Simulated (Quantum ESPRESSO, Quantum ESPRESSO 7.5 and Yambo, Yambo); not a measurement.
## Converging GW for MoS2 (2H monolayer) in Yambo

What does each rung of G0W0 on MoS2 (2H monolayer) buy?

Program: Quantum ESPRESSO 7.5 and Yambo 5.3.0. Level of theory: PBE and many-body steps on it, plane waves. Results are calculated unless marked as measured.

### Step 1. Set-up

The cell holds 3 atoms: 1 Mo and 2 S. Cell: a = 3.185 Å, b = 3.185 Å, c = 16.000 Å, α = 90.0°, β = 90.0°, γ = 120.0°. Vacuum lies along c.

As a file:

```cif
data_structure
_symmetry_space_group_name_H-M 'P 1'
_symmetry_Int_Tables_number 1
_cell_length_a 3.1852
_cell_length_b 3.1852
_cell_length_c 16.0000
_cell_angle_alpha 90.000
_cell_angle_beta 90.000
_cell_angle_gamma 120.000
_cell_volume 140.58
loop_
_atom_site_label
_atom_site_type_symbol
_atom_site_fract_x
_atom_site_fract_y
_atom_site_fract_z
_atom_site_occupancy
Mo1 Mo 0.33333 0.66667 0.50000 1
S2 S 0.66667 0.33333 0.59769 1
S3 S 0.66667 0.33333 0.40231 1
```

The structure was relaxed with PBE. The runs that relaxed it are not among those shown.

### Step 2. Empty states on the mesh, 9×9×1 mesh, 199 bands

This step: Quantum ESPRESSO 7.5; DFT, PBE, plane waves, norm-conserving pseudopotentials.

The sums over transitions need many empty states on a uniform mesh; this step solves for them.

pw.in reads:

```
&control
  calculation = 'nscf'
  prefix = 'x'
  outdir = 'o'
  pseudo_dir = 'pseudo'
/
&system
  ibrav = 0
  nat = 3
  ntyp = 2
  ecutwfc = 72.0
  nbnd = 199
  force_symmorphic = .true.
/
&electrons
  conv_thr = 1e-9
  electron_maxstep = 80
  diago_full_acc = .true.
  diago_thr_init = 5e-6
/
ATOMIC_SPECIES
  Mo 95.95 Mo.upf
  S 32.06 S.upf
CELL_PARAMETERS angstrom
  3.1851812601 -0.0000000000 0.0000000000
  -1.5925906300 2.7584478869 0.0000000000
  0.0000000000 0.0000000000 16.0000000000
ATOMIC_POSITIONS crystal
  Mo 0.3333333333 0.6666666667 0.5000000000
  S 0.6666666667 0.3333333333 0.5976880399
  S 0.6666666667 0.3333333333 0.4023119601
K_POINTS automatic
  9 9 1 0 0 0
```

Run with:

```
$ OMP_NUM_THREADS=1 mpirun -n 4 pw.x -nk 4 -in pw.in > pw.out
```

What it wrote:

```text
Program PWSCF v.7.5 starts

     This program is part of the open-source Quantum ESPRESSO suite
     for quantum simulation of materials; please cite
         "P. Giannozzi et al., J. Phys.:Condens. Matter 21 395502 (2009);
         "P. Giannozzi et al., J. Phys.:Condens. Matter 29 465901 (2017);
         "P. Giannozzi et al., J. Chem. Phys. 152 154105 (2020);
     in publications or presentations arising from this work. More details at

     Atomic positions and unit cell read from directory:
     o/x.save/

     Message from routine setup:
[...]
31.7724  32.0025  32.2812  32.5514  32.7389  32.9174  33.3688  34.1161
     [... 13 further rows ...]
    66.5897  66.6630  66.7524  67.1446  67.3329  67.4126  67.6062  68.0654
    68.1902  68.3247  68.4158  68.8616  69.1834  69.3274  69.4264

          k = 0.0000 0.3849 0.0000 (  9806 PWs)   bands (ev):

     [... further k-points ...]

     highest occupied, lowest unoccupied level (ev):     0.2653    1.9227

     XML data file, pseudopotentials, collected wavefunctions

=------------------------------------------------------------------------------=
   JOB DONE.
=------------------------------------------------------------------------------=
```

Wall time 55 s (4 MPI ranks of Arm Neoverse V2, shared host); peak memory 0.91 GiB.

Numbers from this step:

* gap: 1.657 eV
* k of the valence top: 0, 0, 0
* k of the conduction bottom: 0.3333, 0.3333, 0
* least direct gap: 1.676 eV
* k points computed: 12
* lowest point of the top converged band, above the valence top: 66.8625 eV

On this mesh the gap is 1.657 eV.

The density comes from a self-consistent run that is not shown.

### Step 3. Conversion and set-up

This step: Yambo 5.3.0; conversion and set-up on PBE, plane waves, norm-conserving pseudopotentials.

The states are converted to the many-body program's format and the q mesh is built.

Run with:

```
$ (cd o/x.save; p2y > p2y.log; mv SAVE ../..); yambo > setup.log
```

What it wrote:

```text
 Yambo, version 5.3.0

 [02] CORE Variables Setup
 =========================

  [02.01] Unit cells
  ==================

  Cell kind             :  HCP
  Atoms in the cell     :  Mo  S
  number of Mo atoms    :  1
  number of S  atoms    :  2

  List of atomic masses
  Mass of Mo    :  95.95000
  Mass of S     :  32.06000

  List of atomic coordinates    : [cc]
  Mo1       : -0.23797E-09   3.4751       15.118      order 1
  S1       :   3.00956   1.73757  18.07147  order 2
  S2       :   3.00956   1.73757  12.16415  order 3

[...]
K/Q-points units:
 rlu = crystal or reduced units; cc = cartesian coordinates; iku = interal k-units

 Q [ 1]         [rlu]:  0.000000  0.000000  0.000000
 Q [ 2]         [rlu]:  0.14170E-16  0.11111       0.0000
 Q [ 3]         [rlu]:  0.28340E-16  0.22222       0.0000
[...]
Q [ 8]         [rlu]:  0.111111  0.333333  0.000000
 Q [ 9]         [rlu]:  0.111111  0.444444  0.000000
 Q [10]         [rlu]:  0.222222  0.222222  0.000000
 Q [11]         [rlu]:  0.222222  0.333333  0.000000
 Q [12]         [rlu]:  0.333333  0.333333  0.000000

  [03.01] X indexes
  =================

   [03.01.01] Sigma indexes
   ========================

 [06] Game Over & Game summary
```

### Step 4. 51 bands, 95.2 eV

G0W0 replaces the xc potential by the self-energy, built once from these orbitals. Only a window of levels is corrected, while the sums run over the empty bands that the input names.

This step: G0W0 on PBE, plane waves, norm-conserving pseudopotentials.

gw1.in reads:

```
HF_and_locXC
gw0
dyson
ppa
em1d
rim_cut
rim_w
RandQpts= 3000000
RandGvec= 100 RL
CUTGeo= "slab z"
RandGvecW= 9 RL
EXXRLvcs= 72 Ry
VXCRLvcs= 288 Ry
Chimod= "HARTREE"
% BndsRnXp
 1 | 51 |
%
NGsBlkXp= 7 Ry
% LongDrXp
 1 | 1 | 0 |
%
% GbndRnge
 1 | 51 |
%
DysSolver= "n"
ExtendOut
PPAPntXp= 27.21138 eV
% QPkrange
 1 | 1 | 12 | 15 |
 12 | 12 | 12 | 15 |
%
```

Run with:

```
$ OMP_NUM_THREADS=1 mpirun -n 4 yambo -F gw1.in -J gw1 -C gw1 > gw1.log
```

What it wrote:

```text
 Yambo, version 5.3.0

 [02] CORE Variables Setup
 =========================

  [... cell, symmetries and grids as in the set-up ...]

  [02.05] Energies & Occupations
  ==============================

  [X] === General ===
  [X] Electronic Temperature                        :  0.000000  0.000000 [eV K]
  [X] Bosonic    Temperature                        :  0.000000  0.000000 [eV K]
  [X] Finite Temperature mode                       : no
  [X] El. density                                   :  0.18495E+24 [cm-3]
  [X] Fermi Level                                   :  0.265295 [eV]

  [X] === Gaps and Widths ===
  [X] Conduction Band Min                           :  1.657368 [eV]
  [X] Valence Band Max                              :  0.000000 [eV]
  [X] Filled Bands                                  :  13
  [X] Empty Bands                                   :   14  199
  [X] Direct Gap                                    :  1.675666 [eV]
  [X] Direct Gap localized at k                     :  12
  [X] Indirect Gap                                  :  1.657368 [eV]
  [X] Indirect Gap between kpts                     :   1  12
  [X] Last valence band width                       :  0.962486 [eV]
  [X] 1st conduction band width                     :  1.095029 [eV]

 [03] Transferred momenta grid and indexing
 ==========================================

 IBZ Q-points                                      :  12
 BZ  Q-points                                      :   81

 K/Q-points units:
 rlu = crystal or reduced units; cc = cartesian coordinates; iku = interal k-units

 Q [ 1]         [rlu]:  0.000000  0.000000  0.000000
 Q [ 2]         [rlu]:  0.14170E-16  0.11111       0.0000
 Q [ 3]         [rlu]:  0.28340E-16  0.22222       0.0000
 Q [ 4]         [rlu]:  0.42510E-16  0.33333       0.0000
 Q [ 5]         [rlu]:  0.56679E-16  0.44444       0.0000
 Q [ 6]         [rlu]:  0.111111  0.111111  0.000000
 Q [ 7]         [rlu]:  0.111111  0.222222  0.000000
 Q [ 8]         [rlu]:  0.111111  0.333333  0.000000
 Q [ 9]         [rlu]:  0.111111  0.444444  0.000000
 Q [10]         [rlu]:  0.222222  0.222222  0.000000
 Q [11]         [rlu]:  0.222222  0.333333  0.000000
 Q [12]         [rlu]:  0.333333  0.333333  0.000000

 [04] Coloumb potential Random Integration (RIM)
 ===============================================

 Performing RIM of v_slab

  [04.01] RIM initialization
  ==========================

  * Diagonal components only detected *

  8 x (sBL volume)        :  0.025824 [a.u.]
  sBZ random points       :  3000000
  Points outside the sBZ  :  24000829
  RL volume               :  0.261471 [a.u.]
  Integrated volume       :  0.261462 [a.u.]

  [04.02] RIM integrals
  =====================

  Gamma point sphere radius             :  0.031447 [a.u.]
  Points outside the sphere             :  2398884
  [Int_sBZ(q=0) 1/q^2]*(Vol_sBZ)^(-1/3) =:  7.374896
                                 should be <:  7.795600

  Summary of Coulomb integrals for non-metallic bands |Q|[au] RIM/Bare

  Q [1] 0.100000E-4 0.946033 * Q [2] 0.133929 0.950002
  Q [6] 0.231971 1.008643 * Q [3] 0.267857 1.013423
  Q [7] 0.354342 1.014362 * Q [4] 0.401786 1.012869
  Q [10] 0.463943 1.010567 * Q [8] 0.482887 1.009963
  Q [5] 0.535715 1.008388 * Q [11] 0.583782 1.007141
  Q [9] 0.613738 1.006517 * Q [12] 0.695914 1.005079
  Non-periodic chartesian directions : none
  Optical renormalization            :  30.23562 [au]
  Polarizability dimension           : length

 [05] Coloumb potential CutOffslab
 =================================

 Cut directionsZ
 Slab Cutoff:Z
 Symmetry test passed : yes

 [06] Dipoles
 ============

  [06.01] Setup: observables and procedures
  =========================================

  [WARNING] [x,Vnl] slows the Dipoles computation. To neglect it rename the ns.kb_pp file

 [07] Dynamic Dielectric Matrix (PPA)
 ====================================

 [WR./gw1//ndb.pp]---------------------------------------------------------------
[...]
<13|nlXC|13> = -16.39224  0.17226E-17 <13|lXC|13> = -15.34980 -0.18882E-15
 <14|nlXC|14> = -11.14032  0.23906E-17 <14|lXC|14> = -15.61706 -0.15105E-14
 <15|nlXC|15> = -11.14032  0.26187E-17 <15|lXC|15> = -15.61706 -0.11518E-30

  Corrections @ K [12] :  [eV]
 <12|nlXC|12> = -17.64755  0.11396E-16 <12|lXC|12> = -14.49068  0.59005E-16
 <13|nlXC|13> = -16.82264 -0.19260E-17 <13|lXC|13> = -16.36228  0.94408E-16
 <14|nlXC|14> = -13.50434  0.18187E-17 <14|lXC|14> = -17.57978  0.35403E-16
 <15|nlXC|15> = -10.37250 -0.24861E-17 <15|lXC|15> = -15.33105  0.11801E-16

  [08.01] Hartree-Fock occupations report
  =======================================

  [Hartree-Fock] === General ===
  [Hartree-Fock] Electronic Temperature             :  0.000000  0.000000 [eV K]
  [Hartree-Fock] Bosonic    Temperature             :  0.000000  0.000000 [eV K]
  [Hartree-Fock] Finite Temperature mode            : no
  [Hartree-Fock] El. density                        :  0.18495E+24 [cm-3]
  [Hartree-Fock] Fermi Level                        :  0.265295 [eV]

  [Hartree-Fock] === Gaps and Widths ===
  [Hartree-Fock] Conduction Band Min                :  1.982803 [eV]
  [Hartree-Fock] Valence Band Max                   : -0.103589 [eV]
  [Hartree-Fock] Filled Bands                       :  13
  [Hartree-Fock] Empty Bands                        :   14  199
  [Hartree-Fock] Direct Gap                         :  2.335663 [eV]
  [Hartree-Fock] Direct Gap localized at k          :  11
  [Hartree-Fock] Indirect Gap                       :  2.086392 [eV]
  [Hartree-Fock] Indirect Gap between kpts          :   2   7
  [Hartree-Fock] Last valence band width            :  0.938858 [eV]
  [Hartree-Fock] 1st conduction band width          :  5.246331 [eV]

 [09] Dyson equation: Newton solver
 ==================================

  [09.01] RIM-W interpolation
  ===========================

  [WARNING] RIM-W works only for 2D semiconductors with slab cutoff
  Found compatible q grid: 2D
  q_min[ 1 ]:  0.11111      0.32978E-11   0.0000     [rlu]
   0.111111  0.055556  0.000000 [iku]
  q_min[ 2 ]:  0.14170E-16  0.11111       0.0000     [rlu]
   0.14170E-16  0.11111       0.0000     [iku]
  G-vectors :   9
  G-vectors loaded:   63
  Number of interpolated frequencies:  2

  Evaluating coefficients q = 0
  Evaluating coefficients q = 0

  [09.02] RIM-W integrals
  =======================

  8 x (sBL volume)        :  0.025824 [a.u.]
  sBZ random points       :  3000000
  Points outside the sBZ  :  24000829
  RL volume               :  0.261471 [a.u.]
  Integrated volume       :  0.261462 [a.u.]

  [09.03] RIM integrals
  =====================

  Comparison between head Wc = W - v averages: < Wc > [au] RIM-W/RIM

   < -Wc [Q = 1] > 0.288653E-1 0.434729E-4 * < -Wc [Q = 2] > 0.005268 0.005149
   < -Wc [Q = 3] > 0.001088 0.001071 * < -Wc [Q = 4] > 0.392274E-3 0.388819E-3
   < -Wc [Q = 5] > 0.183601E-3 0.182571E-3 * < -Wc [Q = 6] > 0.001542 0.001513
   < -Wc [Q = 7] > 0.541732E-3 0.536272E-3 * < -Wc [Q = 8] > 0.242903E-3 0.241454E-3
   < -Wc [Q = 9] > 0.126792E-3 0.126281E-3 * < -Wc [Q = 10] > 0.270541E-3 0.268919E-3
   < -Wc [Q = 11] > 0.146255E-3 0.145695E-3 * < -Wc [Q = 12] > 0.894918E-4 0.892556E-4

  Comparison between head Wc = W - v averages: < Wc > [au] RIM-W/RIM

   < -Wc [G = 1,G`=0] > 0.288653E-1 0.434729E-4 * < -Wc [G = 2,G`=0] >-0.001406 0.000000
   < -Wc [G = 3,G`=0] >-0.001406 0.000000 * < -Wc [G = 4,G`=0] >-0.190094E-6  0.00000
   < -Wc [G = 5,G`=0] >-0.190094E-6  0.00000 * < -Wc [G = 6,G`=0] > 0.102937E-3  0.00000
   < -Wc [G = 7,G`=0] > 0.102937E-3  0.00000 * < -Wc [G = 8,G`=0] >-0.154515E-4  0.00000
   < -Wc [G = 9,G`=0] >-0.154515E-4  0.00000

 [10] G0W0 (W PPA)
 =================

 [  GW  ] Bands range     :    1   51
 [GW/PPA] G damping       :  0.100000 [eV]

 QP @ state[ 1 ] K range:  1  1
 QP @ state[ 1 ] b range:  12  15
 QP @ state[ 2 ] K range:  12  12
 QP @ state[ 2 ] b range:  12  15

  Sc/G bands                                       :    1   51
  Sc/G damping                                     :  0.100000 ev
  Sc bands terminator                              : no
  Sx RL components                                 :   9759

  QP @ state[ 1 ] K range                          :  1  1
  QP @ state[ 1 ] b range                          :  12  15
  QP @ state[ 2 ] K range                          :  12  12
  QP @ state[ 2 ] b range                          :  12  15
  GF energies kind                                 : Perdew, Burke & Ernzerhof(X)+Perdew, Burke & Ernzerhof(C)
  GF WF`s kind                                     : Perdew, Burke & Ernzerhof(X)+Perdew, Burke & Ernzerhof(C)
  Xs energies kind                                 : Perdew, Burke & Ernzerhof(X)+Perdew, Burke & Ernzerhof(C)
  Xs WF`s kind                                     : Perdew, Burke & Ernzerhof(X)+Perdew, Burke & Ernzerhof(C)

 [14] Game Over & Game summary
```

Numbers from this step:

* G0W0 gap on the points computed: 2.619 eV
* starting gap on the mesh: 1.657 eV
* k of the valence top: 0.3333, 0.3333, 0
* k of the conduction bottom: 0.3333, 0.3333, 0
* least direct G0W0 gap on the computed points: 2.619 eV
* Z at the valence top: 0.7513
* Z at the conduction bottom: 0.7479

The gap on the mesh goes from 1.66 eV to 2.62 eV, a correction of +0.96 eV.

(Continued in part 2 of 2.)

[Paths, hosts, dates, memory and timing lines, banners, echoed tables and standing remarks are left out of the program output.]

[Logs are printed without paths, hosts, clocks, repeated set-up lines and the standing remarks that a program may print on its own settings, such as how far it seeks lower states.]

[Runs of the session that timed out or met a known fault of the program may be left out.]

[Hosts, paths, dates, database ids (printed as entryN), source tags and the programs' standing remarks are cut or masked in the printed files.]
